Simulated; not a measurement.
# Ionisation potential and electron affinity of As (honeycomb bilayer)

Wanted: ionisation potential and electron affinity of As (honeycomb bilayer) from density functionals and G0W0.

Main program and level: unnamed code; density functionals and G0W0, plane waves, PAW, Coulomb interaction cut off across the vacuum.

Most raw output is cut from this account.

**1. Starting point**

The cell holds 4 atoms: 4 As. Its edges and angles: a = 3.614 Å, b = 3.614 Å, c = 34.100 Å, α = 90.0°, β = 90.0°, γ = 120.0°. Regions: layer 1 (As-hc), 2 atoms (2 As); layer 2 (As-hc), 2 atoms (2 As). Vacuum lies along c.

Structure file:

```cif
data_structure
_symmetry_space_group_name_H-M 'P 1'
_symmetry_Int_Tables_number 1
_cell_length_a 3.6140
_cell_length_b 3.6140
_cell_length_c 34.1000
_cell_angle_alpha 90.000
_cell_angle_beta 90.000
_cell_angle_gamma 120.000
_cell_volume 385.71
loop_
_atom_site_label
_atom_site_type_symbol
_atom_site_fract_x
_atom_site_fract_y
_atom_site_fract_z
_atom_site_occupancy
As1 As 0.33333 0.66667 0.46054 1
As2 As 0.66667 0.33333 0.42017 1
As3 As 0.33333 0.66667 0.57983 1
As4 As 0.00000 0.00000 0.53931 1
```

The structure was relaxed with PBE-D3(BJ). In the band run's own cell and settings the largest force is 0.10 eV/Å. The runs that relaxed it are not among those shown. The Coulomb interaction is cut off across the vacuum.

**2. PBE, 6×6×1 mesh**

The cheap functional maps the bands first; the places of the edges decide which points the dearer methods must see.

This step: DFT, PBE, plane waves, PAW; PAW set soft_1.

input.yaml

```yaml
crystal:
  lattice:
    - [3.6140216397, 0.0, 0.0]
    - [-1.8070108198, 3.1298345498, 0.0]
    - [0.0, 0.0, 34.1]
  atoms:
    - { symbol: As, position: [0.3333333333, 0.6666666667, 0.4605382357] }
    - { symbol: As, position: [0.6666666667, 0.3333333333, 0.4201710898] }
    - { symbol: As, position: [0.3333333333, 0.6666666667, 0.5798289102] }
    - { symbol: As, position: [0.0, 0.0, 0.5393127321] }
  periodic: [true, true, false]
kpoints:
  mp_grid: { grid: [6, 6, 1] }
  band_path:
    path:
      - [0, 0, 0]
      - [0.5, 0, 0]
      - [0.3333333333333, 0.3333333333333, 0]
      - [0, 0, 0]
    npoints: 10
hamiltonian:
  xc: pbe
  pseudopotentials: { kind: paw, paw: { folder: soft_1 } }
scf:
  occupations: { method: fermi_dirac, width: 0.02 }
  n_extra_bands: 5
output:
  eigenvalues: true
  forces: true
  stress: true
  write_density: true
  write_potential: true
  elf: true
  volumetric_format: npy
```

Started as:

```
$ dft run input.yaml --threads 4 --pin off --max-ram 17510MiB --backend cpu --events-out ev --progress --plain --runs-dir out
```

Elapsed: 7.6 s, on 4 threads of Arm Neoverse V1, shared host; peak memory 0.78 GiB.

Numbers from this step:

| Item | Value |
| --- | --- |
| filled bands | 30 |
| gap | 0.3905 eV |
| valence top at | k = (0.067, 0.067, 0.000) |
| conduction bottom at | k = (0.350, 0.000, 0.000) |
| least direct gap | 1.194 eV |
| cell height | 34.10 Å |
| thickness between outer atoms | 5.444 Å |
| ionisation potential (top face) | 4.434 eV |
| electron affinity (top face) | 4.044 eV |

The gap is indirect, with the least direct gap 0.80 eV higher.

The planar mean of the electrostatic potential energy by height above the sheet's middle:

```
height above the sheet's middle (Å)  planar mean of the electrostatic potential energy (eV)
                               -9.5                                                  0.0765
                               -9.0                                                  0.0765
                               -8.5                                                  0.0765
                               -8.0                                                  0.0765
                               -7.5                                                  0.0764
                               -7.0                                                  0.0760
                               -6.5                                                  0.0746
                               -6.0                                                  0.0699
                               -5.5                                                  0.0531
                               -5.0                                                -0.00912
                               -4.5                                                  -0.249
                               -4.0                                                   -1.17
                               -3.5                                                   -4.94
                               -3.0                                                   -6.77
                               -2.5                                                   -7.74
                               -2.0                                                   -11.2
                               -1.5                                                   -7.31
                               -1.0                                                   -6.95
                               -0.5                                                   -4.46
                                0.0                                                   -1.96
                                0.5                                                   -4.62
                                1.0                                                   -7.09
                                1.5                                                   -7.46
                                2.0                                                   -11.3
                                2.5                                                   -7.85
                                3.0                                                   -6.90
                                3.5                                                   -5.07
                                4.0                                                   -1.32
                                4.5                                                  -0.400
                                5.0                                                  -0.161
                                5.5                                                 -0.0998
                                6.0                                                 -0.0831
                                6.5                                                 -0.0784
                                7.0                                                 -0.0770
                                7.5                                                 -0.0766
                                8.0                                                 -0.0766
                                8.5                                                 -0.0766
                                9.0                                                 -0.0765
                                9.5                                                 -0.0765
```

**3. HSE06, 6×6×1 mesh**

HSE06 mixes in a quarter of exact exchange at short range. Exchange couples all pairs of k points, which makes a full band path dear, so levels are read on the mesh and at chosen points.

This step: DFT, HSE06, plane waves, PAW; PAW set soft_1.

input.yaml

```yaml
crystal:
  lattice:
    - [3.6140216397, 0.0, 0.0]
    - [-1.8070108198, 3.1298345498, 0.0]
    - [0.0, 0.0, 34.1]
  atoms:
    - { symbol: As, position: [0.3333333333, 0.6666666667, 0.4605382357] }
    - { symbol: As, position: [0.6666666667, 0.3333333333, 0.4201710898] }
    - { symbol: As, position: [0.3333333333, 0.6666666667, 0.5798289102] }
    - { symbol: As, position: [0.0, 0.0, 0.5393127321] }
  periodic: [true, true, false]
kpoints:
  mp_grid: { grid: [6, 6, 1] }
  band_path:
    path:
      - [0.0, 0.0, 0.0]
      - [0.5, 0.0, 0.0]
      - [0.3333333333, 0.3333333333, 0.0]
      - [0.0666666667, 0.0666666667, 0.0]
      - [0.35, 0.0, 0.0]
    npoints: 1
hamiltonian:
  xc: hse06
  pseudopotentials: { kind: paw, paw: { folder: soft_1 } }
scf:
  occupations: { method: fixed }
  n_extra_bands: 5
output:
  eigenvalues: true
```

Run time: 2.2 min. Hardware: 4 threads; peak memory 5 GiB; 8.4 min of CPU time.

Numbers from this step:

| Property | Result |
| --- | --- |
| gap | 0.8375 eV |
| valence top at | k = (0.067, 0.067, 0.000) |
| conduction bottom at | k = (0.350, 0.000, 0.000) |
| least direct gap | 1.748 eV |
| cell height | 34.10 Å |
| thickness between outer atoms | 5.444 Å |
| ionisation potential (top face) | 4.740 eV |
| electron affinity (top face) | 3.902 eV |
| exact-exchange fraction | 0.25 |

The gap stands +0.45 eV against PBE.

**4. G0W0@PBE, 259 bands, 6×6×1 mesh**

Now the one-shot GW correction: screening in the RPA, then the self-energy of the levels asked for. This step takes PAW set soft_1 files.

This step: G0W0 on PBE, plane waves, PAW; PAW set soft_1.

input.yaml

```yaml
crystal:
  lattice:
    - [3.6140216397, 0.0, 0.0]
    - [-1.8070108198, 3.1298345498, 0.0]
    - [0.0, 0.0, 34.1]
  atoms:
    - { symbol: As, position: [0.3333333333, 0.6666666667, 0.4605382357] }
    - { symbol: As, position: [0.6666666667, 0.3333333333, 0.4201710898] }
    - { symbol: As, position: [0.3333333333, 0.6666666667, 0.5798289102] }
    - { symbol: As, position: [0.0, 0.0, 0.5393127321] }
  periodic: [true, true, false]
kpoints:
  mp_grid: { grid: [6, 6, 1] }
hamiltonian:
  xc: pbe
  pseudopotentials: { kind: paw, paw: { folder: soft_1 } }
scf:
  occupations: { method: fixed }
gw:
  n_empty_bands: 229
  ecut_chi: 41
  qp_bands: [v2, c2]
  qp_kpoints: band_edges
  screening: { model: contour_deformation }
```

The job ended after 1.8 min (4 threads; peak memory 2.5 GiB).

This step gave:

```yaml
bands_summed: 259
plane_waves_in_the_screening_matrix: 209
g0w0_gap_on_the_mesh: 1.078 eV
k_of_the_valence_top: 0, 0.1667, 0
k_of_the_conduction_bottom: 0, 0.3333, 0
starting_gap_on_the_mesh: 0.6188 eV
least_direct_g0w0_gap_on_the_computed_points: 1.928 eV
```

The gap on the mesh goes from 0.62 eV to 1.08 eV, a correction of +0.46 eV. Between the two edge states, bare exchange in place of the xc potential would open the gap by 4.36 eV, and correlation takes back 3.90 eV. The start differs from the 0.39 eV found before because this mesh misses an edge.

**5. G0W0@PBE, 598 bands, 6×6×1 mesh**

Bands and screening cutoff are moved together, since each hides the error of the other.

input.yaml, as its differences from that of step 4:

```diff
@@ -18,5 +18,6 @@
   occupations: { method: fixed }
+  convergence: { dr2_threshold: 1.0e-10 }
 gw:
-  n_empty_bands: 229
-  ecut_chi: 41
+  n_empty_bands: 568
+  ecut_chi: 75.0
   qp_bands: [v2, c2]
```

It took 12 min on 4 threads; peak memory 7 GiB.

This step gave:

```yaml
bands_summed: 598
plane_waves_in_the_screening_matrix: 607
g0w0_gap_on_the_mesh: 1.199 eV
k_of_the_valence_top: 0, 0.1667, 0
k_of_the_conduction_bottom: 0, 0.3333, 0
starting_gap_on_the_mesh: 0.6188 eV
least_direct_g0w0_gap_on_the_computed_points: 1.955 eV
```

Against the run with 6×6×1 mesh, 229 empty bands, screening to 41 eV, PAW set soft_1 files, the gap moves by +0.12 eV.

**6. Edges on one scale**

Energies in eV below the vacuum level of the top face. Times are wall times on 4 threads of Arm Neoverse V1, shared host, good to a factor of about two.

```
              level   mesh  ionisation potential  electron affinity  difference     time
                PBE  6×6×1                  4.43               4.04        0.39    7.6 s
              HSE06  6×6×1                  4.74               3.90        0.84  2.2 min
G0W0@PBE, 259 bands  6×6×1                  4.68               3.60        1.08  1.8 min
G0W0@PBE, 598 bands  6×6×1                  4.99               3.79        1.20   12 min
```

**7. Summary of results**

```yaml
pbe: IP 4.43 eV, EA 4.04 eV
hse06: IP 4.74 eV, EA 3.90 eV
g0w0_pbe_598_bands_short_of_the_band_limit: IP 4.99 eV, EA 3.79 eV
estimated_g0w0_limit: IP 5.23 eV, EA 3.94 eV
known_limits: not at the basis limit; coarse mesh for a sheet; no spin-orbit coupling
```

From 259 to 598 bands the ionisation potential grows by +0.31 eV while the gap changes by +0.12 eV. A line in one over the bands estimates limits of 5.23 eV and 3.94 eV. The sheet has a dipole: the vacuum levels of its two faces differ (by 0.15 eV in one of the runs), so the bottom face's values shift. The 6×6×1 mesh misses a band edge: over a band path and the mesh of a run apart the PBE gap is 0.39 eV, so the G0W0 gap over the zone may lie about 0.23 eV below its value on the mesh. Absolute G0W0 levels, the valence edge above all, usually converge more slowly with bands than the gap, and all values hold for this one mesh. The mesh in the plane is coarse for a sheet; gap and any exciton binding can still move on denser ones. The many-body steps are scalar-relativistic: spin-orbit coupling is not in them.

[Paths, hosts, dates, memory and timing lines, banners, echoed tables and standing remarks are left out of the program output.]

[Logs are printed without paths, hosts, clocks, repeated set-up lines and the standing remarks that a program may print on its own settings, such as how far it seeks lower states.]

[Runs of the session that timed out or met a known fault of the program may be left out.]

[Cells called generated may have been cut or substituted from an entry of the Crystallography Open Database or the Materials Project.]

[Hosts, paths, dates, database ids (printed as entryN), source tags and the programs' standing remarks are cut or masked in the printed files.]
